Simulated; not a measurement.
## Au(100) / 3 layers LiF / Au(100) under bias

Aim: the current through Au(100) / 3 layers LiF / Au(100) against voltage, with the density solved under bias.

Method: plane-wave DFT, PBE+D3(BJ), PAW files; relaxation of a short slab with its lowest layers held; PAW set soft_1, in the first sound run; inputs show where later runs differ.

## Step 1: The starting structure

The cell holds 14 atoms: 8 Au, 3 F and 3 Li. Its edges and angles: a = 2.884 Å, b = 2.884 Å, c = 37.009 Å, α = 90.0°, β = 90.0°, γ = 90.0°. It derives from LiF and Au. Vacuum lies along c.

## Step 2: Relaxation of a short slab

The distances at the junction aren't known in advance. A short slab of four layers a side finds them cheaply; its lowest layers are held. D3(BJ) dispersion is added in case the barrier binds weakly; it also acts between the metal's atoms, where it tends to overbind.

input.yaml

```yaml
crystal:
  lattice:
    - [2.8837582304, 0.0, 0.0]
    - [0.0, 2.8837582304, 0.0]
    - [0.0, 0.0, 37.0091694201]
  atoms:
    - { symbol: Au, position: [0.5, 0.5, 0.1621219847] }
    - { symbol: Au, position: [0.0, 0.0, 0.2172198168] }
    - { symbol: Au, position: [0.5, 0.5, 0.2723176488] }
    - { symbol: Au, position: [0.0, 0.0, 0.3274154808] }
    - { symbol: F, position: [0.0, 0.0, 0.4057744401] }
    - { symbol: Li, position: [0.5, 0.5, 0.4057744401] }
    - { symbol: F, position: [0.5, 0.5, 0.4594695038] }
    - { symbol: Li, position: [0.0, 0.0, 0.4594695038] }
    - { symbol: F, position: [0.0, 0.0, 0.5131645675] }
    - { symbol: Li, position: [0.5, 0.5, 0.5131645675] }
    - { symbol: Au, position: [0.0, 0.0, 0.5915235268] }
    - { symbol: Au, position: [0.5, 0.5, 0.6466213588] }
    - { symbol: Au, position: [0.0, 0.0, 0.7017191909] }
    - { symbol: Au, position: [0.5, 0.5, 0.7568170229] }
kpoints:
  mp_grid: { grid: [9, 9, 1] }
hamiltonian:
  xc: pbe
  dispersion: d3bj
  pseudopotentials: { kind: paw, paw: { folder: soft_1 } }
scf:
  occupations: { method: fermi_dirac, width: 0.1 }
relax:
  f_tol: 0.03
  max_steps: 80
  constraints: [{ sites: [0, 1] }]
output:
  write_potential: true
  write_density: true
  volumetric_format: npy
```

On the command line:

```console
$ dft run input.yaml --threads 4 --pin off --max-ram 15360MiB --backend cpu --events-out ev --progress --plain --runs-dir out
```

Numbers of over 12 decimals in the logs are rounded to 6 here.

Output:

```text
Warning: crystal.symmetry: narrowed to the stabiliser of the relax constraints — unitary ops 16 → 8; lowered at sites 0, 1, 12, 13 (the operations that carried what is held of a site onto what its image site leaves free; the constrained walk keeps no symmetry that its constraints do not admit)
Engine: dft, aarch64-unknown-linux-gnu
Pseudopotentials: kind: paw
Pseudopotential: Au, paw, valence charge 19, recommended cutoff 420 eV (normal), soft_1/Au.paw
Pseudopotential: F, paw, valence charge 7, recommended cutoff 420 eV (normal), soft_1/F.paw
Pseudopotential: Li, paw, valence charge 3, recommended cutoff 420 eV (normal), soft_1/Li.paw
Functional definition: PBE
  parameter kappa = 0.804
  parameter beta = 0.066725
  exchange = pbe_x(kappa = kappa, mu = beta*pi^2/3)
  correlation = pbe_c(beta = beta)
Crystal: 14 atoms, lattice volume = 307.771 Å³
Basis set: ecut = 420 eV, 6015 PW (Γ), exchange–correlation on 40×40×500 points (8 copies of the dense FFT grid, shifted against one another)
Bands: 110, of which v1, the nominal top of the filled ones, is band 91 counted from 1 (90 counted from 0)
Symmetry: 8 space group operations
k-points: 15 of 81
Non-local potential: Au, projectors of the file, l = 0: 3, l = 1: 2, l = 2: 2, l = 3: 1
Non-local potential: F, projectors of the file, l = 0: 2, l = 1: 2, l = 2: 1
Non-local potential: Li, projectors of the file, l = 0: 3, l = 1: 2, l = 2: 1
PAW form: soft (Blöchl's): semilocal exchange-correlation on the pseudo side does not see the compensation charge
PAW one-centre angular grid: Au, 590 points (default); XC on 64 Gauss nodes
PAW one-centre angular grid: F, 110 points (default); XC on 64 Gauss nodes
PAW one-centre angular grid: Li, 110 points (default); XC on 96 Gauss nodes
Initial density: superposition of atomic densities (neutral atoms: chi_scale 0, normalization atom)
Initial wavefunctions: pseudopotential atomic-orbital guess
Functional: x = pbe(κ = 0.804, μ = 0.219515), c = pbe(β = 0.066725)
SCF iter   1: F=—  HF=-108267.042564 eV  |F-HF|=—  |Δ(HF+E_count)|=         —  Δρ=6.92e-2  dr2=3.49e1  ethr=3.10e-3  ⟨swp⟩=7.3  Hψ=6868  notcnv=0  defer=24
preconditioner: auto → LDOS  [metal: Δε(μ)=0.138 eV  Ē_g=9.358 eV  σ=0.100 eV  W_gap=0.31  n_scr=88 (ndim 8)  ℏωp=21.8 eV  f_vac=0.325  D(μ)=4.51/eV (n_scr^D=18)  β→1.0]
SCF iter   2: F=—  HF=-108264.545281 eV  |F-HF|=—  |Δ(HF+E_count)|=    2.50e0  Δρ=5.66e-2  dr2=1.13e1  ethr=3.10e-3  ⟨swp⟩=3.0  Hψ=4081  notcnv=0  defer=110
SCF iter   3: F=—  HF=-108261.547669 eV  |F-HF|=—  |Δ(HF+E_count)|=    3.00e0  Δρ=1.74e-2  dr2=1.16e0  ethr=3.10e-3  ⟨swp⟩=2.6  Hψ=3278  notcnv=0  defer=141
SCF iter   4: F=—  HF=-108261.328337 eV  |F-HF|=—  |Δ(HF+E_count)|=   2.19e-1  Δρ=9.44e-3  dr2=2.93e-1  ethr=6.39e-4  ⟨swp⟩=2.3  Hψ=2886  notcnv=0  defer=131
SCF iter   5: F=—  HF=-108261.262707 eV  |F-HF|=—  |Δ(HF+E_count)|=   6.56e-2  Δρ=1.91e-3  dr2=3.04e-2  ethr=1.61e-4  ⟨swp⟩=2.2  Hψ=2443  notcnv=0  defer=131
SCF iter   6: F=—  HF=-108261.260196 eV  |F-HF|=—  |Δ(HF+E_count)|=   2.51e-3  Δρ=8.12e-4  dr2=1.54e-3  ethr=1.67e-5  ⟨swp⟩=2.3  Hψ=2679  notcnv=0  defer=130
SCF iter   7: F=—  HF=-108261.260035 eV  |F-HF|=—  |Δ(HF+E_count)|=   1.61e-4  Δρ=3.01e-4  dr2=3.72e-4  ethr=8.48e-7  ⟨swp⟩=2.1  Hψ=2522  notcnv=0  defer=130
SCF iter   8: F=—  HF=-108261.260114 eV  |F-HF|=—  |Δ(HF+E_count)|=   7.87e-5  Δρ=8.06e-5  dr2=2.81e-5  ethr=2.04e-7  ⟨swp⟩=2.3  Hψ=2409  notcnv=0  defer=129
SCF iter   9: F=-108261.260126 eV  HF=-108261.260126 eV  |F-HF|=4.01e-8  |Δ(HF+E_count)|=   1.19e-5  Δρ=2.19e-5  dr2=3.15e-6  ethr=1.24e-8  ⟨swp⟩=12.0  Hψ=14968  notcnv=0
SCF 1 converged in 9 iterations: F = -108261.260126 eV  dr2 = 3.15e-6
  greatest PAW one-centre occupation: 1.000 electrons in one spin orbital (limit 2), on the Au atom at site 2 (counted from 0), in its partial waves of l = 0
relax step   1: F+E_penalty+E_count = -108261.26012574 eV  Δ(F+E_penalty+E_count) = +0.000e0 eV  max|allowed force component| = 1.730e-1 eV/Å  Δτ_max = 0.0000 Å  (9 SCF iters, dr2 threshold 2.25e-5 eV, accepted)
Initial density: handed on by an earlier stage of this run
Initial wavefunctions: those handed on with the density
iter 1 solved again at ethr=1.74e-4 eV; its pass at ethr=3.10e-3 eV (dr2=3.16e-1 eV) is discarded
SCF iter   1: F=—  HF=-108261.287962 eV  |F-HF|=—  |Δ(HF+E_count)|=         —  Δρ=6.02e-3  dr2=3.12e-1  ethr=1.74e-4  ⟨swp⟩=1.2  Hψ=6075  notcnv=0  defer=118
preconditioner: auto → LDOS  [metal: Δε(μ)=0.045 eV  Ē_g=10.790 eV  σ=0.100 eV  W_gap=0.11  n_scr=88 (ndim 8)  ℏωp=22.4 eV  f_vac=0.328  D(μ)=2.64/eV (n_scr^D=14)  β→1.0]
SCF iter   2: F=—  HF=-108261.285274 eV  |F-HF|=—  |Δ(HF+E_count)|=   2.69e-3  Δρ=4.97e-3  dr2=2.03e-1  ethr=1.71e-4  ⟨swp⟩=2.3  Hψ=2704  notcnv=0  defer=118
SCF iter   3: F=—  HF=-108261.245512 eV  |F-HF|=—  |Δ(HF+E_count)|=   3.98e-2  Δρ=1.24e-3  dr2=8.04e-3  ethr=1.11e-4  ⟨swp⟩=2.1  Hψ=3045  notcnv=0  defer=128
SCF iter   4: F=—  HF=-108261.243844 eV  |F-HF|=—  |Δ(HF+E_count)|=   1.67e-3  Δρ=3.07e-4  dr2=3.87e-4  ethr=4.42e-6  ⟨swp⟩=3.0  Hψ=2908  notcnv=0  defer=128
SCF iter   5: F=—  HF=-108261.243144 eV  |F-HF|=—  |Δ(HF+E_count)|=   7.00e-4  Δρ=1.08e-4  dr2=6.48e-5  ethr=2.12e-7  ⟨swp⟩=2.2  Hψ=2362  notcnv=0  defer=128
SCF iter   6: F=—  HF=-108261.243153 eV  |F-HF|=—  |Δ(HF+E_count)|=   8.50e-6  Δρ=3.76e-5  dr2=1.39e-5  ethr=3.56e-8  ⟨swp⟩=2.1  Hψ=2361  notcnv=0  defer=128
SCF iter   7: F=-108261.243154 eV  HF=-108261.243154 eV  |F-HF|=3.21e-8  |Δ(HF+E_count)|=   1.19e-6  Δρ=1.11e-5  dr2=7.16e-7  ethr=1.03e-9  ⟨swp⟩=9.9  Hψ=13234  notcnv=0
SCF 2 converged in 7 iterations: F = -108261.243154 eV  dr2 = 7.16e-7
  greatest PAW one-centre occupation: 1.000 electrons in one spin orbital (limit 2), on the Au atom at site 12 (counted from 0), in its partial waves of l = 0
relax step   2: F+E_penalty+E_count = -108261.24315369 eV  Δ(F+E_penalty+E_count) = +1.697e-2 eV  max|allowed force component| = 2.641e-1 eV/Å  Δτ_max = 0.1803 Å  (7 SCF iters, dr2 threshold 1.87e-6 eV, rejected (line search))
SCF iter   1: F=—  HF=-108261.294368 eV  |F-HF|=—  |Δ(HF+E_count)|=         —  Δρ=3.43e-3  dr2=8.51e-2  ethr=5.60e-4  ⟨swp⟩=4.5  Hψ=3685  notcnv=0  defer=126
preconditioner: auto → LDOS  [metal: Δε(μ)=0.158 eV  Ē_g=10.818 eV  σ=0.100 eV  W_gap=0.33  n_scr=88 (ndim 8)  ℏωp=22.4 eV  f_vac=0.329  D(μ)=2.84/eV (n_scr^D=14)  β→1.0]
SCF iter   2: F=—  HF=-108261.292925 eV  |F-HF|=—  |Δ(HF+E_count)|=   1.44e-3  Δρ=2.95e-3  dr2=6.06e-2  ethr=4.67e-5  ⟨swp⟩=2.1  Hψ=3101  notcnv=0  defer=128
SCF iter   3: F=—  HF=-108261.279999 eV  |F-HF|=—  |Δ(HF+E_count)|=   1.29e-2  Δρ=6.92e-4  dr2=2.75e-3  ethr=3.33e-5  ⟨swp⟩=2.0  Hψ=2621  notcnv=0  defer=128
SCF iter   4: F=—  HF=-108261.279516 eV  |F-HF|=—  |Δ(HF+E_count)|=   4.83e-4  Δρ=1.52e-4  dr2=1.48e-4  ethr=1.51e-6  ⟨swp⟩=3.3  Hψ=2951  notcnv=0  defer=128
SCF iter   5: F=—  HF=-108261.279525 eV  |F-HF|=—  |Δ(HF+E_count)|=   9.06e-6  Δρ=5.31e-5  dr2=8.89e-6  ethr=8.11e-8  ⟨swp⟩=2.0  Hψ=2260  notcnv=0  defer=128
SCF iter   6: F=—  HF=-108261.278811 eV  |F-HF|=—  |Δ(HF+E_count)|=   7.14e-4  Δρ=1.97e-5  dr2=1.07e-6  ethr=4.88e-9  ⟨swp⟩=2.3  Hψ=2482  notcnv=0  defer=128
SCF iter   7: F=—  HF=-108261.278811 eV  |F-HF|=—  |Δ(HF+E_count)|=   7.26e-7  Δρ=6.37e-6  dr2=1.34e-7  ethr=5.90e-10  ⟨swp⟩=2.0  Hψ=2351  notcnv=0  defer=128
SCF iter   8: F=-108261.278812 eV  HF=-108261.278812 eV  |F-HF|=1.59e-8  |Δ(HF+E_count)|=   2.45e-7  Δρ=2.59e-6  dr2=2.92e-8  ethr=5.49e-11  ⟨swp⟩=9.8  Hψ=10928  notcnv=0
SCF 3 converged in 8 iterations: F = -108261.278812 eV  dr2 = 2.92e-8
relax step   3: F+E_penalty+E_count = -108261.27881152 eV  Δ(F+E_penalty+E_count) = -1.869e-2 eV  max|allowed force component| = 2.076e-2 eV/Å  Δτ_max = 0.0863 Å  (8 SCF iters, accepted)
NSCF: frozen V_eff on 15 k-points
the band table was solved once a step of the walk had ended and its energy, with any forces and stress, was formed, with the checks that follow a solve (8579 applications of the Hamiltonian). They found nothing against the state; the energy, forces and stress were not computed again (output.eigenvalues in the input reference)
WARN: The output density's exchange-correlation potential varies sharply where the density is thin. Do not read a vacuum level from v_tot or v_xc, or from such a field of the output density. On a cell that repeats whose density bears no net charge and no dipole along the vacuum's axis use v_es (v_loc + v_h of the components); under efield.dipole_correction with no amplitude use v_es + v_field, which holds any externa [...]
SCF converged after 8 iterations
Free energy (F): -108261.278812 eV
Harris-Foulkes:  -108261.278812 eV  (|F-HF|=1.59e-8)
Internal energy: -108261.188810 eV  (E = F + TS)
E sigma→0 (E₀):  -108261.233811 eV
Entropy (-TS):   -0.090002 eV (-6.429 meV/atom)
Fermi energy:    7.734389 eV
--- Per-component energies (eV) ---
  E_band       = -3805.756617
  E_kinetic    = 5269.105086
  E_local      = -222971.409720  (includes V_loc(G=0)·N_el)
  E_nonlocal   = 988.372163
  E_hartree    = 109387.238800
  E_xc         = -1979.764313
  E_vxc        = -2421.452643  (∫ρ·V_xc dr)
  E_paw        = -78542.424798  (= ΣΔE_a)
  E_vpaw       = -3444.887053  (= ΣTr[D̂ρ^β])
  E_aug_tail   = 0.016622  (compensation charges beyond the density's cutoff)
  E_ewald      = 79592.859513
  E_disp       = -5.182162  (pairwise vdW)
  E_smearing   = -0.090002  (= −TS)
  E_closure    = 0.000000  (closes the sum)
  Σ components = -108261.278812   (vs F -108261.278812, Δ=0.00e0)
--- Forces (eV/Å), atoms counted from 1 ---
  atom   1  Au    -0.00000000     0.00000000    -0.13838209
  atom   2  Au     0.00000000     0.00000000     0.14897232
  atom   3  Au     0.00000000     0.00000000     0.00720039
  atom   4  Au    -0.00000000     0.00000000     0.00321161
  atom   5  F      0.00000000     0.00000000     0.00464763
  atom   6  Li     0.00000000     0.00000000     0.01760257
  atom   7  F      0.00000000     0.00000000     0.00172260
  atom   8  Li     0.00000000     0.00000000    -0.00266215
  atom   9  F      0.00000000     0.00000000    -0.00974243
  atom  10  Li     0.00000000     0.00000000    -0.02076446
  atom  11  Au     0.00000000     0.00000000    -0.00345689
  atom  12  Au     0.00000000     0.00000000    -0.01054407
  atom  13  Au    -0.00000000     0.00000000    -0.00166676
  atom  14  Au     0.00000000     0.00000000     0.00378807
  max |Σ_I F_I| component: 7.37e-5 eV/Å
--- Band table (eV; the first three rows and the last of 15) ---
  k-point 0: bands = [... 87 lower, 5.9864, 5.9985, 6.0791, 6.0791, 6.0830, 6.0830, 7.4709, 7.4884, ... 15 higher]
  k-point 1: bands = [... 87 lower, 5.8696, 5.8769, 6.0082, 6.0183, 6.1268, 6.1300, 7.9436, 7.9517, ... 15 higher]
  k-point 2: bands = [... 87 lower, 5.8996, 5.9017, 6.0634, 6.0646, 6.5050, 6.5152, 8.8953, 8.9060, ... 15 higher]
  k-point 14: bands = [... 87 lower, 9.0479, 9.0632, 10.5434, 10.5601, 10.8898, 10.9033, 12.3057, 12.3110, ... 15 higher]
--- Relaxed structure (3 steps of the walk, 2 accepted, 0 SCFs on fresh bases) ---
  F+E_penalty+E_count = -108261.27881152 eV   max|allowed force component| = 2.076e-2 eV/Å
  atoms:
    - { symbol: Au, position: [0.5, 0.5, 0.162122] }
    - { symbol: Au, position: [0.0, 0.0, 0.217220] }
    - { symbol: Au, position: [0.5, 0.5, 0.273398] }
    - { symbol: Au, position: [0, 0.0, 0.329157] }
    - { symbol: F, position: [0, 0.0, 0.405564] }
    - { symbol: Li, position: [0.5, 0.5, 0.405775] }
    - { symbol: F, position: [0.5, 0.5, 0.459347] }
    - { symbol: Li, position: [0, 0.0, 0.459341] }
    - { symbol: F, position: [0, 0.0, 0.513113] }
    - { symbol: Li, position: [0.5, 0.5, 0.512919] }
    - { symbol: Au, position: [0, 0.0, 0.589191] }
    - { symbol: Au, position: [0.5, 0.5, 0.644896] }
    - { symbol: Au, position: [0, 0.0, 0.700964] }
    - { symbol: Au, position: [0.5, 0.5, 0.756909] }
```

Run time: 41 s. Hardware: 4 threads of Arm Neoverse V2, shared host; peak memory 1.1 GiB.

Step by step:

```tsv
step	energy less that of the first step (eV)	largest force component (eV/Å)
1	0.0000	0.1730
2	0.0170	0.2641
3	-0.0187	0.0208
```

Relaxation step 2 was tried and not accepted.

The atoms that moved most (Å):

```tsv
atom	dx	dy	dz	length
Au11	0.000	0.000	-0.086	0.086
Au4	0.000	0.000	0.064	0.064
Au12	0.000	0.000	-0.064	0.064
Au3	0.000	0.000	0.040	0.040
Au13	0.000	0.000	-0.028	0.028
Li10	0.000	0.000	-0.009	0.009
F5	0.000	0.000	-0.008	0.008
```

This step gave:

```
free energy             : -108261.2788 eV
energy at zero smearing : -108261.2338 eV
Fermi energy            : 7.734 eV
```

The largest force component on a free atom ends at 0.021 eV/Å, under the tolerance of 0.03, after 3 steps.

(Part 1 of 2 ends here.)

[Logs are printed without paths, hosts, clocks, repeated set-up lines and the standing remarks that a program may print on its own settings, such as how far it seeks lower states.]

[Hosts, paths, dates, database ids (printed as entryN), source tags and the programs' standing remarks are cut or masked in the printed files.]
